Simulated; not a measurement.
# CoHOF, from a guessed structure to a relaxed one

This structure for CoHOF is made up. Its elements were placed in a known structure type with a cell scaled to their sizes. What cell does the guess relax to, and how far off was it?

Method: DFT, PBE, plane-wave PAW, files of the set soft_1, scalar-relativistic, ferromagnetic start, cell and ions relaxed at zero pressure; PAW set soft_1, in the first sound run; inputs show where later runs differ.

## (1) Set-up

It takes space group P6_3mc (No. 186, hexagonal). The conventional cell has a = 2.977 Å, b = 2.977 Å, c = 8.440 Å, α = 90.00°, β = 90.00°, γ = 120.00°. Nearest to Co lie 3 O at 1.83 Å and 3 F at 2.22 Å. Nearest to F lie 3 H at 2.16 Å and 3 Co at 2.22 Å. O has 1 H at 0.90 Å and 3 Co at 1.83 Å nearest. Nearest to H lie 1 O at 0.90 Å. Farther neighbours and most contacts between anions are not listed.

## (2) Relaxing cell and atoms

The guess takes its coordinates from another compound and its volume from a rule, so the cell and any free coordinates are relaxed together.

The input, input.yaml:

```yaml
crystal:
  lattice:
    - [2.977, 0.0, 0.0]
    - [-1.4885, 2.578157627, 0.0]
    - [0.0, 0.0, 8.44]
  atoms:
    - { symbol: Co, position: [0.666666667, 0.333333333, 0.5094], spin: 2.0 }
    - { symbol: Co, position: [0.333333333, 0.666666667, 0.0094], spin: 2.0 }
    - { symbol: F, position: [0.666666667, 0.333333333, 0.8435] }
    - { symbol: F, position: [0.333333333, 0.666666667, 0.3435] }
    - { symbol: O, position: [0.0, 0.0, 0.5822] }
    - { symbol: O, position: [0.0, 0.0, 0.0822] }
    - { symbol: H, position: [0.0, 0.0, 0.6891] }
    - { symbol: H, position: [0.0, 0.0, 0.1891] }
magnetization:
  spin_polarized: true
kpoints:
  mp_grid: { grid: [10, 10, 3] }
scf:
  occupations: { method: fermi_dirac, width: 0.05 }
hamiltonian:
  xc: pbe
  pseudopotentials: { kind: paw, paw: { folder: soft_1 } }
relax:
  f_tol: 0.015
  max_steps: 70
  cell: {}
output:
  forces: true
  stress: true
```

Command:

```console
$ dft run input.yaml --threads 4 --pin off --max-ram 10240MiB --backend cpu --events-out ev --progress --plain --runs-dir out
```

Numbers of over 12 decimals in the logs are rounded to 6 here.

Output:

```text
Engine: dft, aarch64-unknown-linux-gnu
Pseudopotentials: kind: paw
Pseudopotential: Co, paw, valence charge 17, recommended cutoff 420 eV (normal), soft_1/Co.paw
Pseudopotential: F, paw, valence charge 7, recommended cutoff 420 eV (normal), soft_1/F.paw
Pseudopotential: O, paw, valence charge 6, recommended cutoff 420 eV (normal), soft_1/O.paw
Pseudopotential: H, paw, valence charge 1, recommended cutoff 420 eV (normal), soft_1/H.paw
Functional definition: PBE
  parameter kappa = 0.804
  parameter beta = 0.066725
  exchange = pbe_x(kappa = kappa, mu = beta*pi^2/3)
  correlation = pbe_c(beta = beta)
Crystal: 8 atoms, lattice volume = 64.778 Å³
Basis set: ecut = 420 eV, 1241 PW (Γ), exchange–correlation on 40×40×120 points (8 copies of the dense FFT grid, shifted against one another)
Bands: 41, of which v1, the nominal top of the filled ones, is band 31 counted from 1 (30 counted from 0)
Symmetry: 12 space group operations
Space group: P63mc (ITA 186), of the structure as read, at distance tolerance 4.0e-5 Å
Magnetic group: BNS 186.203 (UNI 1433), of the structure as read, at distance tolerance 4.0e-5 Å
k-points: 28 of 300 (time reversal used)
Non-local potential: Co, projectors of the file, l = 0: 3, l = 1: 2, l = 2: 3, l = 3: 1
Non-local potential: F, projectors of the file, l = 0: 2, l = 1: 2, l = 2: 1
Non-local potential: O, projectors of the file, l = 0: 2, l = 1: 2, l = 2: 1
Non-local potential: H, projectors of the file, l = 0: 2, l = 1: 1
PAW form: soft (Blöchl's): semilocal exchange-correlation on the pseudo side does not see the compensation charge
PAW one-centre angular grid: Co, 590 points (default); XC on 64 Gauss nodes
PAW one-centre angular grid: F, 110 points (default); XC on 64 Gauss nodes
PAW one-centre angular grid: O, 110 points (default); XC on 64 Gauss nodes
PAW one-centre angular grid: H, 110 points (default); XC on 64 Gauss nodes
Initial density: superposition of atomic densities (chi_scale 0.1, normalization cell, long waves kept (reshape's long-wave potential 0.19 eV rms))
Starting moments: Σ|m| = 4 μB on 2 of 8 sites
Initial wavefunctions: pseudopotential atomic-orbital guess
Functional: x = pbe(κ = 0.804, μ = 0.219515), c = pbe(β = 0.066725)
SCF iter   1: F=—  HF=-13040.723198 eV  |F-HF|=—  |Δ(HF+E_count)|=         —  Δρ=3.46e-1 (↑2.59e-1 ↓3.46e-1)  dr2=2.28e2  dr2_m=2.50e0  M=2.004 μB ∫|m|=2.594 μB  β_m=0.30  ethr=3.10e-3  ⟨swp⟩=5.8  Hψ=8533  notcnv=0  defer=37
Mixer restart at iter 1: flushing history
preconditioner: auto → Kerker (q_TF=auto, 2.708 Å⁻¹)  [metal: Δε(μ)=0.038 eV  Ē_g=14.300 eV  σ=0.050 eV  W_gap=0.19  n_scr=24 (ndim 8)  ℏωp=31.3 eV  f_vac=0.011  D(μ)=2.70/eV (n_scr^D=24)]
spin=Collinear: Kerker preconditioning applied to the charge; magnetization (m = ρ↑ − ρ↓) channel mixes plain (no charge-response kernel on spin).
SCF iter   2: F=—  HF=-13035.770516 eV  |F-HF|=—  |Δ(HF+E_count)|=    4.95e0  Δρ=6.00e-2 (↑6.00e-2 ↓5.24e-2)  dr2=7.57e0  dr2_m=2.25e-1  M=3.789 μB ∫|m|=3.791 μB  β_m=0.30  ethr=3.10e-3  ⟨swp⟩=4.0  Hψ=6377  notcnv=0  defer=143
SCF iter   3: F=—  HF=-13034.184260 eV  |F-HF|=—  |Δ(HF+E_count)|=    1.59e0  Δρ=4.29e-2 (↑4.29e-2 ↓4.01e-2)  dr2=6.00e0  dr2_m=1.21e-1  M=3.769 μB ∫|m|=3.775 μB  β_m=0.57  ethr=3.10e-3  ⟨swp⟩=2.7  Hψ=3794  notcnv=0  defer=182
SCF iter   4: F=—  HF=-13032.373883 eV  |F-HF|=—  |Δ(HF+E_count)|=    1.81e0  Δρ=1.94e-2 (↑1.59e-2 ↓1.94e-2)  dr2=1.18e0  dr2_m=2.11e-2  M=3.971 μB ∫|m|=3.992 μB  β_m=0.74  ethr=3.10e-3  ⟨swp⟩=3.1  Hψ=4647  notcnv=0  defer=172
SCF iter   5: F=—  HF=-13032.342661 eV  |F-HF|=—  |Δ(HF+E_count)|=   3.12e-2  Δρ=1.25e-2 (↑1.02e-2 ↓1.25e-2)  dr2=3.09e-1  dr2_m=3.56e-2  M=4.117 μB ∫|m|=4.137 μB  β_m=0.87  ethr=1.90e-3  ⟨swp⟩=3.3  Hψ=3979  notcnv=0  defer=172
SCF iter   6: F=—  HF=-13032.318377 eV  |F-HF|=—  |Δ(HF+E_count)|=   2.43e-2  Δρ=1.17e-2 (↑4.48e-3 ↓1.17e-2)  dr2=5.44e-2  dr2_m=3.00e-2  M=4.433 μB ∫|m|=4.448 μB  β_m=0.94  ethr=4.98e-4  ⟨swp⟩=3.0  Hψ=3985  notcnv=0  defer=172
SCF iter   7: F=—  HF=-13032.554652 eV  |F-HF|=—  |Δ(HF+E_count)|=         —  Δρ=4.46e-2 (↑4.46e-2 ↓3.97e-2)  dr2=1.27e-1  dr2_m=9.81e-1  M=5.576 μB ∫|m|=5.586 μB  β_m=1.00  ethr=8.78e-5  ⟨swp⟩=2.6  Hψ=4932  notcnv=0  defer=177
Mixer restart at iter 7: flushing history
SCF iter   8: F=—  HF=-13032.471337 eV  |F-HF|=—  |Δ(HF+E_count)|=         —  Δρ=1.64e-2 (↑5.59e-3 ↓1.64e-2)  dr2=7.56e-2  dr2_m=6.14e-2  M=5.811 μB ∫|m|=5.826 μB  β_m=0.94  ethr=8.06e-5  ⟨swp⟩=3.1  Hψ=4683  notcnv=0  defer=177
Mixer restart at iter 8: flushing history
SCF iter   9: F=—  HF=-13032.501327 eV  |F-HF|=—  |Δ(HF+E_count)|=   3.00e-2  Δρ=1.12e-2 (↑1.12e-2 ↓3.66e-3)  dr2=4.91e-2  dr2_m=1.49e-2  M=5.901 μB ∫|m|=5.917 μB  β_m=0.93  ethr=8.06e-5  ⟨swp⟩=2.7  Hψ=5046  notcnv=0  defer=177
SCF iter  10: F=—  HF=-13032.487696 eV  |F-HF|=—  |Δ(HF+E_count)|=   1.36e-2  Δρ=7.03e-3 (↑4.14e-3 ↓7.03e-3)  dr2=4.59e-2  dr2_m=1.75e-3  M=5.921 μB ∫|m|=5.938 μB  β_m=0.80  ethr=7.92e-5  ⟨swp⟩=2.9  Hψ=4717  notcnv=0  defer=177
SCF iter  11: F=—  HF=-13032.465315 eV  |F-HF|=—  |Δ(HF+E_count)|=   2.24e-2  Δρ=1.06e-3 (↑5.15e-4 ↓1.06e-3)  dr2=3.55e-4  dr2_m=2.36e-4  M=5.937 μB ∫|m|=5.955 μB  β_m=0.87  ethr=7.40e-5  ⟨swp⟩=2.4  Hψ=4776  notcnv=0  defer=177
SCF iter  12: F=—  HF=-13032.465658 eV  |F-HF|=—  |Δ(HF+E_count)|=   3.43e-4  Δρ=3.14e-4 (↑2.44e-4 ↓3.14e-4)  dr2=1.02e-4  dr2_m=8.21e-6  M=5.934 μB ∫|m|=5.951 μB  β_m=0.94  ethr=5.72e-7  ⟨swp⟩=2.3  Hψ=3410  notcnv=0  defer=177
SCF iter  13: F=—  HF=-13032.465721 eV  |F-HF|=—  |Δ(HF+E_count)|=   6.33e-5  Δρ=1.12e-4 (↑1.04e-4 ↓1.12e-4)  dr2=8.19e-6  dr2_m=4.61e-6  M=5.934 μB ∫|m|=5.951 μB  β_m=0.93  ethr=1.65e-7  ⟨swp⟩=2.0  Hψ=3602  notcnv=0  defer=177
SCF iter  14: F=—  HF=-13032.465742 eV  |F-HF|=—  |Δ(HF+E_count)|=   2.04e-5  Δρ=4.31e-5 (↑3.39e-5 ↓4.31e-5)  dr2=2.47e-6  dr2_m=3.96e-8  M=5.935 μB ∫|m|=5.952 μB  β_m=0.97  ethr=1.32e-8  ⟨swp⟩=2.0  Hψ=3585  notcnv=0  defer=177
SCF iter  15: F=—  HF=-13032.465743 eV  |F-HF|=—  |Δ(HF+E_count)|=   1.40e-6  Δρ=2.09e-5 (↑2.09e-5 ↓1.17e-5)  dr2=5.41e-7  dr2_m=3.46e-8  M=5.935 μB ∫|m|=5.952 μB  β_m=0.98  ethr=3.99e-9  ⟨swp⟩=2.0  Hψ=3372  notcnv=0  defer=177
SCF iter  16: F=-13032.465743 eV  HF=-13032.465743 eV  |F-HF|=2.90e-8  |Δ(HF+E_count)|=   7.74e-8  Δρ=5.21e-6 (↑5.10e-6 ↓5.21e-6)  dr2=6.73e-8  dr2_m=1.07e-9  M=5.935 μB ∫|m|=5.952 μB  ethr=1.61e-10  ⟨swp⟩=2.6  Hψ=9230  notcnv=0
SCF 1 converged in 16 iterations: F = -13032.465743 eV  dr2 = 6.73e-8
[...]
relax step  12: F+E_penalty+E_count = -13034.55422907 eV  Δ(F+E_penalty+E_count) = +9.913e-4 eV  max|allowed force component| = 9.265e-3 eV/Å  Δτ_max = 0.0039 Å  P = -0.008 GPa  Ω = 81.307 Å³  energy of the carried Pulay correction = -1.537e-2 eV  (7 SCF iters, dr2 threshold 2.32e-7 eV, accepted)
relax step  13: F+E_penalty+E_count = -13034.57073115 eV  Δ(F+E_penalty+E_count) = -1.650e-2 eV  max|allowed force component| = 1.072e-2 eV/Å  Δτ_max = 0.0000 Å  P = +0.032 GPa  Ω = 81.307 Å³  stress off target by 1.78e-1 GPa  SCF on the basis re-selected at this cell (its energy is not comparable with the rows above)  (10 SCF iters)
relax step  14: F+E_penalty+E_count = -13034.57030128 eV  Δ(F+E_penalty+E_count) = +4.299e-4 eV  max|allowed force component| = 6.368e-3 eV/Å  Δτ_max = 0.0062 Å  P = +0.045 GPa  Ω = 81.584 Å³  energy of the carried Pulay correction = -7.545e-4 eV  (7 SCF iters, dr2 threshold 7.94e-8 eV, accepted)
relax step  15: F+E_penalty+E_count = -13034.57013470 eV  Δ(F+E_penalty+E_count) = +1.666e-4 eV  max|allowed force component| = 1.109e-3 eV/Å  Δτ_max = 0.0006 Å  P = -0.014 GPa  Ω = 81.649 Å³  energy of the carried Pulay correction = -9.396e-4 eV  (7 SCF iters, dr2 threshold 2.23e-8 eV, accepted)
iter 1 solved again at ethr=1.35e-7 eV; its pass at ethr=3.10e-3 eV (dr2=8.38e-5 eV) is discarded
SCF iter   1: F=—  HF=-13034.570945 eV  |F-HF|=—  |Δ(HF+E_count)|=         —  Δρ=3.72e-5 (↑3.72e-5 ↓3.22e-5)  dr2=3.50e-7  dr2_m=2.60e-8  M=6.000 μB ∫|m|=6.040 μB  β_m=0.65  ethr=1.35e-7  ⟨swp⟩=3.7  Hψ=14454  notcnv=0
preconditioner: auto → Resta (q_TF=auto, 2.606 Å⁻¹)  ε∞=5.5  [insulator: Δε(μ)=0.498 eV  Ē_g=13.187 eV  σ=0.050 eV  W_gap=0.99  n_scr=24 (ndim 8)  ℏωp=27.9 eV  f_vac=0.157  D(μ)=0.14/eV (n_scr^D=0)  ε∞_Penn≈5.5]
spin=Collinear: Resta preconditioning applied to the charge; magnetization (m = ρ↑ − ρ↓) channel mixes plain (no charge-response kernel on spin).
SCF iter   2: F=—  HF=-13034.570995 eV  |F-HF|=—  |Δ(HF+E_count)|=   4.94e-5  Δρ=1.45e-5 (↑1.45e-5 ↓1.29e-5)  dr2=1.32e-7  dr2_m=3.32e-9  M=6.000 μB ∫|m|=6.040 μB  β_m=0.49  ethr=5.65e-10  ⟨swp⟩=2.1  Hψ=3659  notcnv=0
SCF iter   3: F=—  HF=-13034.571000 eV  |F-HF|=—  |Δ(HF+E_count)|=   5.81e-6  Δρ=7.98e-6 (↑7.98e-6 ↓7.05e-6)  dr2=2.36e-8  dr2_m=1.06e-9  M=6.000 μB ∫|m|=6.040 μB  β_m=0.67  ethr=2.12e-10  ⟨swp⟩=2.0  Hψ=3236  notcnv=0
SCF iter   4: F=—  HF=-13034.571003 eV  |F-HF|=—  |Δ(HF+E_count)|=   2.95e-6  Δρ=1.35e-6 (↑1.35e-6 ↓1.15e-6)  dr2=2.28e-9  dr2_m=1.90e-10  M=6.000 μB ∫|m|=6.040 μB  β_m=0.64  ethr=3.81e-11  ⟨swp⟩=2.0  Hψ=3585  notcnv=0
SCF iter   5: F=—  HF=-13034.571007 eV  |F-HF|=—  |Δ(HF+E_count)|=   3.19e-6  Δρ=9.04e-7 (↑6.12e-7 ↓9.04e-7)  dr2=1.06e-9  dr2_m=6.69e-11  M=6.000 μB ∫|m|=6.040 μB  β_m=0.79  ethr=3.68e-12  ⟨swp⟩=2.2  Hψ=4048  notcnv=0
SCF iter   6: F=—  HF=-13034.571007 eV  |F-HF|=—  |Δ(HF+E_count)|=   1.54e-9  Δρ=4.53e-7 (↑2.95e-7 ↓4.53e-7)  dr2=2.96e-10  dr2_m=2.71e-11  M=6.000 μB ∫|m|=6.040 μB  β_m=0.88  ethr=1.70e-12  ⟨swp⟩=2.0  Hψ=3374  notcnv=0
SCF iter   7: F=—  HF=-13034.571007 eV  |F-HF|=—  |Δ(HF+E_count)|=  2.18e-10  Δρ=1.28e-7 (↑1.01e-7 ↓1.28e-7)  dr2=3.29e-11  dr2_m=2.92e-12  M=6.000 μB ∫|m|=6.040 μB  β_m=0.91  ethr=1.00e-12  ⟨swp⟩=2.0  Hψ=3263  notcnv=0
SCF iter   8: F=-13034.571007 eV  HF=-13034.571007 eV  |F-HF|=5.46e-12  |Δ(HF+E_count)|=  3.64e-11  Δρ=9.38e-8 (↑4.15e-8 ↓9.38e-8)  dr2=9.22e-12  dr2_m=6.73e-13  M=6.000 μB ∫|m|=6.040 μB  ethr=1.00e-12  ⟨swp⟩=3.0  Hψ=6941  notcnv=0
SCF 16 converged in 8 iterations: F = -13034.571007 eV  dr2 = 9.22e-12
relax step  16: F+E_penalty+E_count = -13034.57100660 eV  Δ(F+E_penalty+E_count) = -8.719e-4 eV  max|allowed force component| = 9.852e-4 eV/Å  Δτ_max = 0.0000 Å  P = -0.013 GPa  Ω = 81.649 Å³  stress off target by 3.20e-2 GPa  SCF on the basis re-selected at this cell (its energy is not comparable with the rows above)  (8 SCF iters)
basis re-selected at this cell: Δ(F+E_penalty+E_count) = -8.719e-4 eV, ΔP = +0.001 GPa vs the last step (what re-selecting the basis moved, of the pressure what is left beyond the Pulay correction that the steps carried, after the strain that the cell walked since its last selection, with what the two solves' SCF thresholds leave and, on support functions, any second-order correction that the steps lacked; it is no m [...]
an SCF from antiferromagnetic starting moments (-2.66, 2.66, 0.00, 0.00, 0.00, 0.00, 0.00, 0.00 Bohr magnetons, atom by atom) was not made, so that it is not known whether that order lies lower: the deck asks for what bars it, or types moments that do (magnetization.spin_polarized, in the input reference, names some of the keys), or the run goes by scf.lower_state_search: light, the default, which as a rule tries one only behind a close that has lost an order of both signs, or on which an open d or half-filled 4f shell of a PAW file has lost a moment that was set nearer to Hund's than to what is left; [rest of the remark cut]
SCF converged after 8 iterations
Magnetization: 6.0000 μB (34.0000 up, 28.0000 down)
Absolute magnetization: 6.0348 μB (∫|ρ↑−ρ↓|, with the PAW one-centre terms)
Spin contamination: 0.0070 ħ² per cell (⟨S²⟩ above its minimum at these occupations)
Per-site moments (μB) at R_I (Å): [(2.517497, 0.839347), (2.517497, 0.839347), (0.100246, 0.898742), (0.100246, 0.898742), (0.077145, 0.402455), (0.077145, 0.402455), (0.00276854, 0.402455), (0.00276854, 0.402455)]
Free energy (F): -13034.571007 eV
Harris-Foulkes:  -13034.571007 eV  (|F-HF|=5.46e-12)
Internal energy: -13034.568527 eV  (E = F + TS)
E sigma→0 (E₀):  -13034.569767 eV
Entropy (-TS):   -0.002480 eV (-0.310 meV/atom)
Fermi energy:    6.804074 eV
--- Per-component energies (eV) ---
  E_band       = -998.485349
  E_kinetic    = 1329.910487
  E_local      = -10353.054710  (includes V_loc(G=0)·N_el)
  E_nonlocal   = 1165.147667
  E_hartree    = 4423.139477
  E_xc         = -490.418847
  E_vxc        = -628.275379  (∫ρ·V_xc dr)
  E_paw        = -3890.733153  (= ΣΔE_a)
  E_vpaw       = -1358.493193  (= ΣTr[D̂ρ^β])
  E_aug_tail   = 0.001005  (compensation charges beyond the density's cutoff)
  E_ewald      = -5218.560453
  E_smearing   = -0.002480  (= −TS)
  E_closure    = 0.000000  (closes the sum)
  Σ components = -13034.571007   (vs F -13034.571007, Δ=0.00e0)
--- Forces (eV/Å), atoms counted from 1 ---
  atom   1  Co     0.00000000    -0.00000000     0.00026670
  atom   2  Co    -0.00000000     0.00000000     0.00026670
  atom   3  F      0.00000000     0.00000000     0.00036229
  atom   4  F     -0.00000000    -0.00000000     0.00036229
  atom   5  O      0.00000000    -0.00000000    -0.00098511
  atom   6  O      0.00000000     0.00000000    -0.00098511
  atom   7  H      0.00000000    -0.00000000     0.00035647
  atom   8  H     -0.00000000     0.00000000     0.00035647
  max |Σ_I F_I| component: 7.08e-7 eV/Å
--- Stress (GPa, compression-positive) ---
       -0.031959       0.000000       0.000000
        0.000000      -0.031959       0.000000
        0.000000       0.000000       0.024171
  P = ⅓ Tr σ = -0.0132 GPa (-0.132 kbar)
--- Relaxed structure (13 steps of the walk, 13 accepted, 3 SCFs on fresh bases) ---
  F+E_penalty+E_count = -13034.57100660 eV   max|allowed force component| = 9.852e-4 eV/Å   (the final SCF, on the basis selected at the relaxed cell)
  cell:  # Å, volume = 81.6492 Å³
    - [3.177988, 0.0, 0]
    - [-1.588994, 2.752218, 0]
    - [0, 0, 9.335048]
  atoms:
    - { symbol: Co, position: [0.666667, 0.333333, 0.489272] }
    - { symbol: Co, position: [0.333333, 0.666667, -0.010728] }
    - { symbol: F, position: [0.666667, 0.333333, 0.863407] }
    - { symbol: F, position: [0.333333, 0.666667, 0.363407] }
    - { symbol: O, position: [0, 0, 0.583503] }
    - { symbol: O, position: [0, 0, 0.083503] }
    - { symbol: H, position: [0, 0, 0.688018] }
    - { symbol: H, position: [0, 0, 0.188018] }
```

Elapsed: 68 s, on 4 threads of Arm Neoverse V2, shared host; peak memory 0.46 GiB.

The steps of the relaxation:

```
step  energy less that of the first step (eV)  largest force component (eV/Å)  pressure (GPa)  volume (Å³)
   1                                   0.0000                          4.8635           39.59        64.78
   2                                  -1.4198                          1.7909           15.10        70.86
   3                                  -1.8420                          0.8415            2.20        75.57
   4                                  -1.9071                          0.4448           -1.20        77.31
   5                                  -1.9451                          0.2135           -0.10        77.36
   6                                  -1.9566                          0.0472           -0.10        77.16
   7                                  -1.9550                          0.0182           -0.28        77.74
   8                                  -1.9568                          0.0024           -0.03        77.36
  9*                                  -2.0767                          0.0141            2.29        77.36
  10                                  -2.0909                          0.0558            0.75        79.72
  11                                  -2.0895                          0.0339            0.14        81.06
  12                                  -2.0885                          0.0093           -0.01        81.31
 13*                                  -2.1050                          0.0107            0.03        81.31
  14                                  -2.1046                          0.0064            0.04        81.58
  15                                  -2.1044                          0.0011           -0.01        81.65
 16*                                  -2.1053                          0.0010           -0.01        81.65
```

Relaxation steps marked * repeat the geometry before them on a plane-wave basis chosen anew for their cell, so energy and pressure can jump there.

Forces are held to the 12 operations that the run works with; a distortion that breaks them can't arise in this run.

```
conventional cell, symmetrised  before  after   change
                         a (Å)   2.977  3.178   +6.8 %
                         b (Å)   2.977  3.178   +6.8 %
                         c (Å)   8.440  9.335  +10.6 %
              volume (Å³/atom)    8.10  10.21  +26.0 %
```

The atoms that moved most (Å, as changes of fractional coordinates times the final cell):

```
atom     dx     dy      dz  length
 Co2  0.000  0.000  -0.188   0.188
 Co1  0.000  0.000  -0.188   0.188
  F3  0.000  0.000   0.186   0.186
  F4  0.000  0.000   0.186   0.186
  O5  0.000  0.000   0.012   0.012
  O6  0.000  0.000   0.012   0.012
  H8  0.000  0.000  -0.010   0.010
  H7  0.000  0.000  -0.010   0.010
```

Final coordinates:

```cif
data_structure
_symmetry_space_group_name_H-M 'P 1'
_symmetry_Int_Tables_number 1
_cell_length_a 3.1780
_cell_length_b 3.1780
_cell_length_c 9.3350
_cell_angle_alpha 90.000
_cell_angle_beta 90.000
_cell_angle_gamma 120.000
_cell_volume 81.65
loop_
_atom_site_label
_atom_site_type_symbol
_atom_site_fract_x
_atom_site_fract_y
_atom_site_fract_z
_atom_site_occupancy
Co1 Co 0.66667 0.33333 0.48927 1
Co2 Co 0.33333 0.66667 0.98927 1
F3 F 0.66667 0.33333 0.86341 1
F4 F 0.33333 0.66667 0.36341 1
O5 O 0.00000 0.00000 0.58350 1
O6 O 0.00000 0.00000 0.08350 1
H7 H 0.00000 0.00000 0.68802 1
H8 H 0.00000 0.00000 0.18802 1
```

This step gave:

- free energy: -13034.5710 eV
- energy at zero smearing: -13034.5698 eV
- smearing term TS: 0.002480 eV
- Fermi energy: 6.804 eV
- gap by band count: 0.4977 eV
- magnetization: 6.000 μB
- absolute magnetization: 6.035 μB
- site moments: 2.517, 2.517, 0.1002, 0.1002, 0.07714, 0.07714, 0.002769, 0.002769 μB
- electrons: 62
- symmetry operations: 12
- pressure: -0.01325 GPa

Site moment by atom:

```
atom  site moment (μB)
 Co1              2.52
 Co2              2.52
  F3              0.10
  F4              0.10
  O5              0.08
  O6              0.08
  H7              0.00
  H8              0.00
```

Shortest distances by pair of elements, guess and relaxed (not always the same contact):

```
pair  guess (Å)  relaxed (Å)
 H–O      0.902        0.976
Co–O      1.825        2.035
Co–F      2.217        2.179
 F–H      2.157        2.459
Co–H      2.292        2.609
```

The relaxation ends with a largest force component of 9.8e-4 eV/Å and a pressure of -0.01 GPa.

[end of part 1 of 2]

[Logs are printed without paths, hosts, clocks, repeated set-up lines and the standing remarks that a program may print on its own settings, such as how far it seeks lower states.]

[Hosts, paths, dates, database ids (printed as entryN), source tags and the programs' standing remarks are cut or masked in the printed files.]
